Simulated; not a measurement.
# 1T-TaSSe bilayer (like faces together) in a perpendicular field, part 2 of 4

What dipole does a perpendicular field induce in the 1T-TaSSe bilayer (like faces together)? A positive field points along +c.

Plane-wave DFT, PBE-D3(BJ), built-in PAW.

So far. Step 2 (Relaxing the slab): The lattice constant a goes from 3.405 to 3.393 Å.

### 3. Atoms held, field 0, start network

A sawtooth potential applies the field, turning back in the middle of the vacuum. With the dipole correction the typed value is the field outside the slab. The induced dipole is small, so the SCF threshold is tight.

The cell differs from the one that the last finished run ended in (c 51.449 → 27.224 Å).

Contents of input.yaml:

```yaml
crystal:
  lattice:
    - [3.3925264227, 0.0, 0.0]
    - [-1.6962632114, 2.9380140651, 0.0]
    - [0.0, 0.0, 27.2242579041]
  atoms:
    - { symbol: Se, position: [0.6666666667, 0.3333333333, 0.3305875235] }
    - { symbol: Ta, position: [0.0, 0.0, 0.3932952063] }
    - { symbol: S, position: [0.3333333333, 0.6666666667, 0.4483273433] }
    - { symbol: Se, position: [0.0, 0.0, 0.6694124765] }
    - { symbol: Ta, position: [0.3333333333, 0.6666666667, 0.6067141861] }
    - { symbol: S, position: [0.6666666667, 0.3333333333, 0.5516133056] }
kpoints:
  mp_grid: { grid: [18, 18, 1] }
  band_path:
    path: [[0, 0, 0], [0.5, 0, 0], [0.33333333, 0.33333333, 0], [0, 0, 0]]
    npoints: 16
hamiltonian:
  xc: pbe
  dispersion: d3bj
scf:
  occupations: { method: fermi_dirac, width: 0.02585 }
  convergence: { dr2_threshold: 1.0e-10 }
efield:
  axis: 3
  dipole_correction: true
  ramp_position: 0.97
  ramp_width: 0.06
  amplitude: 0
output:
  dos: { projected: true, e_range: [-6, 5] }
  bader: true
  write_potential: true
  write_density: true
  volumetric_format: npy
  elf: true
```

On the command line:

```console
$ dft run input.yaml --threads 4 --pin off --max-ram 12288MiB --backend cpu --events-out ev --progress --plain --runs-dir out
```

Numbers of over 12 decimals in the logs are rounded to 6 here.

Log:

```text
[...]
Crystal: 6 atoms, lattice volume = 271.352 Å³
Basis set: ecut = 420 eV, 5323 PW (Γ)
Bands: 42, of which v1, the nominal top of the filled ones, is band 35 counted from 1 (34 counted from 0)
Symmetry: 6 space group operations
[...]
k-points: 37 of 324 (time reversal used)
[...]
SCF iter   1: F=—  HF=-32614.379714 eV  |F-HF|=—  |Δ(HF+E_count)|=         —  Δρ=1.85e-3  dr2=8.34e-2  ethr=1.77e-3  p=-0.003 e·Å  D=-2.13e-3 V/Å  ΔV_dip=0.06 eV  dr2_dipole=8.23e-3  V_vac-E_F(+/−)=4.69/4.63 eV  ⟨swp⟩=8.1  Hψ=6477  notcnv=0  defer=4
efield: sawtooth ramp at fractional position 0.9700 (set: `efield.ramp_position`, or a place that a band, a saddle search or an elastic batch's reference lends), width 0.0600; the density the first Hamiltonian is built on has a dipole p = -0.003 e·Å; the dipole correction subtracts the counter field D = -2.13e-3 V/Å, which shifts the + side's vacuum level by +0.06 eV against the − side's; the planar-averaged density in the ramp window peaks in size at 1.9e-5 e/Å³
[...]
SCF iter   2: F=—  HF=-32614.376577 eV  |F-HF|=—  |Δ(HF+E_count)|=   3.14e-3  Δρ=1.32e-3  dr2=1.79e-2  ethr=1.19e-4  p=-0.000 e·Å  D=-6.49e-5 V/Å  ΔV_dip=0.00 eV  dr2_dipole=1.58e-4  V_vac-E_F(+/−)=4.68/4.67 eV  ⟨swp⟩=2.8  Hψ=2583  notcnv=0  defer=69
[...]
SCF iter   9: F=-32614.374408 eV  HF=-32614.374408 eV  |F-HF|=3.27e-11  |Δ(HF+E_count)|=  8.62e-10  Δρ=1.36e-7  dr2=8.08e-11  ethr=1.00e-12  p=-0.000 e·Å  D=-2.98e-4 V/Å  ΔV_dip=0.01 eV  dr2_dipole=2.66e-11  V_vac-E_F(+/−)=4.63/4.63 eV  ⟨swp⟩=8.9  Hψ=6553  notcnv=0
SCF 1 converged in 9 iterations: F = -32614.374408 eV  dr2 = 8.08e-11
[...]
NSCF: frozen V_eff on 49 k-points
efield: sawtooth ramp at fractional position 0.9700 (kept from the solve that this one continues, or follows in the run), width 0.0600; the density the first Hamiltonian is built on has a dipole p = -0.000 e·Å; the dipole correction subtracts the counter field D = -2.98e-4 V/Å, which shifts the + side's vacuum level by +0.01 eV against the − side's; the planar-averaged density in the ramp window peaks in size at 4.1e-6 e/Å³
[...]
SCF converged after 9 iterations
Free energy (F): -32614.374408 eV
[...]
Internal energy: -32614.367451 eV  (E = F + TS)
E sigma→0 (E₀):  -32614.370930 eV
Entropy (-TS):   -0.006957 eV (-1.160 meV/atom)
Fermi energy:    2.583315 eV
Dipole field:    D = -0.000292 V/Å  (p = -0.000438 e·Å, saw-weighted, corrected)
Work function:   Φ+ = 4.6332 eV   Φ− = 4.6252 eV
Levels:          The Fermi level and band energies are counted from a zero that moves with the ramp; work functions are not
[...]
--- Band table (eV; the first three rows and the last of 37) ---
  k-point 0: bands = [... 31 lower, 2.3030, 2.3926, 2.3926, 2.6531, 2.7803, 2.7803, 2.7937, 2.7937, ... 3 higher]
  k-point 1: bands = [... 31 lower, 1.8555, 2.0105, 2.0910, 2.6692, 2.8809, 3.0688, 3.0742, 3.1118, ... 3 higher]
  k-point 2: bands = [... 31 lower, 1.0169, 1.6110, 1.6873, 2.5983, 2.7817, 3.3587, 3.4845, 3.5313, ... 3 higher]
  k-point 36: bands = [... 31 lower, -0.8695, -0.8611, -0.5628, 3.9460, 3.9997, 4.0186, 4.1360, 4.1622, ... 3 higher]
--- Bader charges: 6 sites ---
  site symbol  charge [e]  shift [e]
     0     Se     -0.7728     0.0025
     1     Ta      1.7057     0.0051
     2      S     -0.9324     0.0026
     3     Se     -0.7732     0.0025
     4     Ta      1.7053     0.0051
     5      S     -0.9325     0.0026
  estimated error of the sums over rays = 8.4e-4 e
```

Elapsed: 25 s, on 4 threads of Intel Xeon Platinum 8375C at 2.90GHz (Ice Lake), shared host; peak memory 0.94 GiB.

Numbers from this step:

* energy at zero smearing: -32614.3709 eV
* work function, upper face: 4.633 eV
* dipole along the normal: -4.38e-4 e·Å

Running mean over a fixed 2.7 Å (it still follows the layers) of the planar mean; the ramp of the sawtooth is left out. Table of electron's electrostatic potential energy less the Fermi level by z:

z (Å), electron's electrostatic potential energy less the Fermi level (eV) and a bar from the least value:
```
        4       4.62 ##############################
        5       4.62 ##############################
        6       4.58 ##############################
        7       3.73 ############################
        8       0.49 #####################
        9      -3.80 #############
       10      -8.96 ##
       11      -9.96 
       12      -6.67 #######
       13      -1.24 ##################
       14      -0.79 ###################
       15      -5.02 ##########
       16      -9.94 
       17      -9.27 #
       18      -5.26 ##########
       19      -0.33 ####################
       20       3.12 ###########################
       21       4.55 ##############################
       22       4.63 ##############################
       23       4.63 ##############################
       24       4.63 ##############################
```

The density of states has structure finer than the step of the table below, so its rows give means over 0.2 eV, whole bins alone (the curve runs from -6 to 1.99 eV). Peaks (eV: height): -5.17: 11.9, -5.01: 9.84, -4.02: 9.51, -3.71: 11.9, -3.49: 11.6, -2.83: 11.1, -2.66: 12.4.

The density of states by energy, zero at the Fermi level; means over each step:

energy (eV), density of states (states/eV a cell) and a bar:
```
     -5.8        4.2 #############
     -5.6        3.8 ###########
     -5.4        2.2 #####
     -5.2        6.1 ####################
     -5.0        6.9 #######################
     -4.8        3.8 ###########
     -4.6        2.2 #####
     -4.4        6.3 #####################
     -4.2        5.3 #################
     -4.0        6.4 #####################
     -3.8        7.1 ########################
     -3.6        8.8 ##############################
     -3.4        7.3 #########################
     -3.2        2.9 ########
     -3.0        3.4 ##########
     -2.8        6.6 ######################
     -2.6        6.5 #####################
     -2.4        4.3 #############
     -2.2        3.9 ############
     -2.0        3.7 ###########
     -1.8        3.8 ###########
     -1.6        2.5 ######
     -1.4        1.2 #
     -1.2        0.8 
     -1.0        1.4 ##
     -0.8        1.9 ####
     -0.6        2.1 #####
     -0.4        2.2 #####
     -0.2        2.4 ######
      0.0        3.9 ############
      0.2        3.6 ##########
      0.4        1.9 ####
      0.6        1.7 ###
      0.8        2.4 ######
      1.0        3.9 ############
      1.2        4.0 ############
      1.4        3.6 ###########
      1.6        3.4 ##########
      1.8        3.3 ##########
```

Projected DOS per atom over height of the atomic layer and energy from the Fermi level. Layers: Se Ta S S Ta Se from below.

Values in states/eV, 22 rows by 6 columns, each cell a mean:
```
0.26 1.24 0.15 0.14 1.22 0.25
0.34 1.24 0.21 0.21 1.20 0.32
0.39 1.16 0.28 0.28 1.13 0.37
0.22 0.66 0.16 0.18 0.70 0.23
0.18 0.84 0.16 0.16 0.80 0.18
0.23 1.20 0.26 0.26 1.21 0.24
0.19 0.68 0.21 0.21 0.69 0.20
0.20 0.55 0.20 0.20 0.56 0.20
0.16 0.26 0.11 0.12 0.29 0.17
0.36 0.21 0.17 0.17 0.22 0.37
0.96 0.35 0.50 0.48 0.35 0.94
1.00 0.33 0.63 0.64 0.31 0.97
1.41 0.44 0.97 0.90 0.44 1.31
1.04 0.38 0.75 0.88 0.39 1.28
0.68 0.71 0.83 0.91 0.74 0.62
1.13 1.54 1.77 1.77 1.43 0.99
0.90 0.98 1.13 1.02 0.87 0.93
0.80 0.77 1.09 1.08 0.95 0.92
0.85 0.42 0.47 0.47 0.40 0.68
1.12 0.80 1.29 1.26 0.79 1.24
0.34 0.44 0.58 0.63 0.46 0.33
0.43 0.65 0.87 0.86 0.64 0.42
```
Columns: height of the atomic layer (Å) from 9 to 18.2 (not evenly spaced); rows upwards: energy from the Fermi level (eV) from -5.96 to 1.96.

Electronic bands along the path, in eV, zero at the Fermi level:

```
  point  band 31  band 32  band 33  band 34  band 35  band 36  band 37  band 38
      Γ    -0.28    -0.28    -0.19    -0.19     0.07     0.20     0.20     0.21
halfway    -2.24    -2.01    -1.61    -1.54    -0.56    -0.47     1.39     1.66
      M    -2.87    -2.64    -1.66    -1.53    -1.15    -1.09     2.47     2.48
halfway    -3.31    -3.24    -2.83    -2.78     0.04     0.15     2.16     2.19
      K    -3.48    -3.45    -3.44    -3.15     1.36     1.42     1.44     1.55
halfway    -2.77    -2.72    -2.01    -1.95     0.22     0.24     0.73     1.03
      Γ    -0.28    -0.28    -0.19    -0.19     0.07     0.20     0.20     0.21
```

ELF in the ca plane at fractional y = 0.000, with atoms of Ta and Se within 0.2 Å of it. It is the smooth field of the valence electrons, not physical close to the nuclei.

Values, 5 rows by 16 columns, each cell a mean:
```
0.00 0.00 0.00 0.00 0.05 0.23 0.35 0.58 0.32 0.16 0.02 0.12 0.18 0.37 0.62 0.71
0.00 0.00 0.00 0.04 0.35 0.63 0.47 0.25 0.52 0.54 0.12 0.61 0.42 0.18 0.56 0.59
0.00 0.00 0.00 0.08 0.53 0.73 0.61 0.30 0.68 0.67 0.19 0.78 0.49 0.18 0.27 0.20
0.00 0.00 0.00 0.02 0.24 0.53 0.40 0.37 0.42 0.42 0.08 0.46 0.36 0.22 0.66 0.73
0.00 0.00 0.00 0.00 0.03 0.16 0.36 0.48 0.33 0.11 0.01 0.05 0.14 0.41 0.54 0.64
```
Columns run along c (16.0 Å, from fractional 0.13 to 0.71 of the cell), rows up along a (3.4 Å). Atoms in or near the plane, at fractional coordinates: Ta at (0.39, 0.00), Se at (0.67, 0.00).

Electrostatic potential energy in the ca plane at fractional y = 0.000, with atoms of Ta and Se within 0.2 Å of it. With pseudopotentials it is smooth inside the atoms' cores, unlike the true potential.

Ten even steps from '0' (-33 eV) to '9' (7 eV), each cell a mean:
```
84000037999999999999884466469999999999999999
86200268999999999988887444589999999999999999
88655678899999988877778777899999999999999999
78888888789999887765568899999999999999999999
78888887789999877765468899999999999999999999
88777788889999988876678888999999999999999999
87422478999999999887787545689999999999999999
85100048999999999998885455479999999999999999
73000037999999999999984576469999999999999999
```
Columns run along c (16.0 Å, from fractional 0.34 to 0.93 of the cell; values clipped at the 3rd and 97th percentile), rows up along a (3.4 Å). Atoms in or near the plane, at fractional coordinates: Ta at (0.39, 0.00), Se at (0.67, 0.00).

Valence density in the ca plane at fractional y = 0.000, with atoms of Ta and Se within 0.2 Å of it. It is the smooth field of the valence electrons, not physical close to the nuclei.

Ten steps, logarithmic in the rise over the least value, from '0' (0 e/Å³) to '9' (30 e/Å³), each cell a mean:
```
12555531000000000000112688520000000000000000
11344321100000000001112344210000000000000000
11122111110000011111111121100000000000000000
11111111110000112212211110000000000000000000
21111112210000122222211100000000000000000000
11111111110000111111111111000000000000000000
11233211100000011111111232210000000000000000
12455421000000000000112476310000000000000000
13555531000000000000113799521000000000000000
```
Columns run along c (16.0 Å, from fractional 0.34 to 0.93 of the cell), rows up along a (3.4 Å). Atoms in or near the plane, at fractional coordinates: Ta at (0.39, 0.00), Se at (0.67, 0.00).

The work function of the upper face is 4.63 eV.

### 4. Single point, field 0.1 V/Å

input.yaml: that of step 3 with these lines changed.

```diff
@@ -26,8 +26,6 @@
   dipole_correction: true
-  ramp_position: 0.97
-  ramp_width: 0.06
-  amplitude: 0
+  ramp_position: 0.9596
+  ramp_width: 0.0808
+  amplitude: 0.1
 output:
-  dos: { projected: true, e_range: [-6, 5] }
-  bader: true
   write_potential: true
@@ -35,2 +33 @@
   volumetric_format: npy
-  elf: true
```

Log:

```text
[...]
Crystal: 6 atoms, lattice volume = 271.352 Å³
Basis set: ecut = 420 eV, 5323 PW (Γ)
Bands: 42, of which v1, the nominal top of the filled ones, is band 35 counted from 1 (34 counted from 0)
Symmetry: 6 space group operations
[...]
k-points: 37 of 324 (time reversal used)
[...]
k-point 0: bands = [... 31 lower, 2.3018, 2.3933, 2.3933, 2.6530, 2.7773, 2.7773, 2.7961, 2.7961, ... 3 higher]
  k-point 1: bands = [... 31 lower, 1.8560, 2.0093, 2.0916, 2.6690, 2.8805, 3.0675, 3.0740, 3.1125, ... 3 higher]
  k-point 2: bands = [... 31 lower, 1.0184, 1.6097, 1.6879, 2.5983, 2.7813, 3.3582, 3.4833, 3.5319, ... 3 higher]
  k-point 36: bands = [... 31 lower, -0.8828, -0.8497, -0.5606, 3.9475, 3.9967, 4.0188, 4.1382, 4.1600, ... 3 higher]
[key lines of the parts left out:]
SCF converged after 12 iterations
Free energy (F): -32614.377499 eV
Fermi energy:    2.583018 eV
Dipole field:    D = 0.041517 V/Å  (p = 0.062258 e·Å, saw-weighted, corrected)
```

Wall time 14 s (4 threads); peak memory 0.91 GiB; 52 s of CPU time.

The dipole is 0.0623 e·Å.

### 5. Atoms held, field -0.1 V/Å

input.yaml: that of step 4 with these lines changed.

```diff
@@ -28,3 +28,3 @@
   ramp_width: 0.0808
-  amplitude: 0.1
+  amplitude: -0.1
 output:
```

Log:

```text
[...]
Crystal: 6 atoms, lattice volume = 271.352 Å³
Basis set: ecut = 420 eV, 5323 PW (Γ)
Bands: 42, of which v1, the nominal top of the filled ones, is band 35 counted from 1 (34 counted from 0)
Symmetry: 6 space group operations
[...]
k-points: 37 of 324 (time reversal used)
[...]
k-point 0: bands = [... 31 lower, 2.3027, 2.3920, 2.3920, 2.6523, 2.7821, 2.7821, 2.7910, 2.7910, ... 3 higher]
  k-point 1: bands = [... 31 lower, 1.8549, 2.0102, 2.0904, 2.6684, 2.8806, 3.0687, 3.0735, 3.1110, ... 3 higher]
  k-point 2: bands = [... 31 lower, 1.0164, 1.6107, 1.6867, 2.5975, 2.7815, 3.3581, 3.4842, 3.5307, ... 3 higher]
  k-point 36: bands = [... 31 lower, -0.8701, -0.8568, -0.5657, 3.9435, 4.0016, 4.0175, 4.1332, 4.1640, ... 3 higher]
[key lines of the parts left out:]
SCF converged after 12 iterations
Free energy (F): -32614.377589 eV
Fermi energy:    2.582933 eV
Dipole field:    D = -0.042120 V/Å  (p = -0.063162 e·Å, saw-weighted, corrected)
```

Run time: 13 s. Hardware: 4 threads; peak memory 0.91 GiB; 51 s of CPU time.

The dipole is -0.0632 e·Å.

### 6. Single point, field 0.2 V/Å

input.yaml: that of step 5 with these lines changed.

```diff
@@ -28,3 +28,3 @@
   ramp_width: 0.0808
-  amplitude: -0.1
+  amplitude: 0.2
 output:
```

Log:

```text
[...]
Crystal: 6 atoms, lattice volume = 271.352 Å³
Basis set: ecut = 420 eV, 5323 PW (Γ)
Bands: 42, of which v1, the nominal top of the filled ones, is band 35 counted from 1 (34 counted from 0)
Symmetry: 6 space group operations
[...]
k-points: 37 of 324 (time reversal used)
[...]
k-point 0: bands = [... 31 lower, 2.2989, 2.3939, 2.3939, 2.6519, 2.7733, 2.7733, 2.7979, 2.7979, ... 3 higher]
  k-point 1: bands = [... 31 lower, 1.8564, 2.0066, 2.0920, 2.6679, 2.8793, 3.0648, 3.0729, 3.1130, ... 3 higher]
  k-point 2: bands = [... 31 lower, 1.0205, 1.6070, 1.6885, 2.5973, 2.7803, 3.3566, 3.4806, 3.5324, ... 3 higher]
  k-point 36: bands = [... 31 lower, -0.8966, -0.8380, -0.5590, 3.9479, 3.9927, 4.0178, 4.1400, 4.1573, ... 3 higher]
[key lines of the parts left out:]
SCF converged after 12 iterations
Free energy (F): -32614.386861 eV
Fermi energy:    2.582054 eV
Dipole field:    D = 0.083342 V/Å  (p = 0.124979 e·Å, saw-weighted, corrected)
```

The job ended after 14 s (4 threads; peak memory 0.91 GiB; 53 s of CPU time).

The dipole is 0.125 e·Å.

### 7. Atoms held, field -0.2 V/Å

input.yaml: that of step 6 with these lines changed.

```diff
@@ -28,3 +28,3 @@
   ramp_width: 0.0808
-  amplitude: 0.2
+  amplitude: -0.2
 output:
```

Log:

```text
[...]
Crystal: 6 atoms, lattice volume = 271.352 Å³
Basis set: ecut = 420 eV, 5323 PW (Γ)
Bands: 42, of which v1, the nominal top of the filled ones, is band 35 counted from 1 (34 counted from 0)
Symmetry: 6 space group operations
[...]
k-points: 37 of 324 (time reversal used)
[...]
k-point 0: bands = [... 31 lower, 2.3007, 2.3915, 2.3915, 2.6506, 2.7817, 2.7817, 2.7889, 2.7889, ... 3 higher]
  k-point 1: bands = [... 31 lower, 1.8544, 2.0084, 2.0897, 2.6667, 2.8795, 3.0671, 3.0720, 3.1101, ... 3 higher]
  k-point 2: bands = [... 31 lower, 1.0167, 1.6089, 1.6860, 2.5957, 2.7805, 3.3565, 3.4825, 3.5300, ... 3 higher]
  k-point 36: bands = [... 31 lower, -0.8737, -0.8448, -0.5693, 3.9399, 4.0024, 4.0152, 4.1300, 4.1652, ... 3 higher]
[key lines of the parts left out:]
SCF converged after 12 iterations
Free energy (F): -32614.387042 eV
Fermi energy:    2.581840 eV
Dipole field:    D = -0.083955 V/Å  (p = -0.125898 e·Å, saw-weighted, corrected)
```

Run time: 13 s. Hardware: 4 threads; peak memory 0.9 GiB.

The dipole is -0.126 e·Å.

### 8. Atoms held, field 0.35 V/Å

input.yaml: that of step 7 with these lines changed.

```diff
@@ -26,6 +26,8 @@
   dipole_correction: true
-  ramp_position: 0.9596
-  ramp_width: 0.0808
-  amplitude: -0.2
+  ramp_position: 0.9381
+  ramp_width: 0.1238
+  amplitude: 0.35
 output:
+  dos: { projected: true, e_range: [-6, 5] }
+  bader: true
   write_potential: true
@@ -33 +35,2 @@
   volumetric_format: npy
+  elf: true
```

Log:

```text
[...]
Crystal: 6 atoms, lattice volume = 271.352 Å³
Basis set: ecut = 420 eV, 5323 PW (Γ)
Bands: 42, of which v1, the nominal top of the filled ones, is band 35 counted from 1 (34 counted from 0)
Symmetry: 6 space group operations
[...]
k-points: 37 of 324 (time reversal used)
[...]
k-point 36: bands = [... 31 lower, -0.9179, -0.8211, -0.5581, 3.9465, 3.9845, 4.0144, 4.1416, 4.1523, ... 3 higher]
--- Bader charges: 6 sites ---
  site symbol  charge [e]  shift [e]
     0     Se     -0.7898     0.0025
     1     Ta      1.7035     0.0051
     2      S     -0.9321     0.0026
     3     Se     -0.7561     0.0025
     4     Ta      1.7074     0.0051
     5      S     -0.9328     0.0026
  estimated error of the sums over rays = 8.7e-4 e
[key lines of the parts left out:]
SCF converged after 12 iterations
Free energy (F): -32614.412665 eV
Fermi energy:    2.579313 eV
Dipole field:    D = 0.146105 V/Å  (p = 0.219098 e·Å, saw-weighted, corrected)
```

The job ended after 27 s (4 threads; peak memory 0.92 GiB).

The dipole is 0.219 e·Å.

(Continued in part 3 of 4.)

[Logs are printed without paths, hosts, clocks, repeated set-up lines and the standing remarks that a program may print on its own settings, such as how far it seeks lower states.]

[Hosts, paths, dates, database ids (printed as entryN), source tags and the programs' standing remarks are cut or masked in the printed files.]

[Maps of the electrostatic potential energy from the program leave out the sawtooth potential of an applied field or a dipole correction, so their vacuum need not be flat; planar profiles and work functions include it.]

[The density of states shown here was stored with 400 of the rows of the run's finer table, so its peaks can read low, often by over a quarter, or be missed, and its means over a window can be off by a tenth or more.]
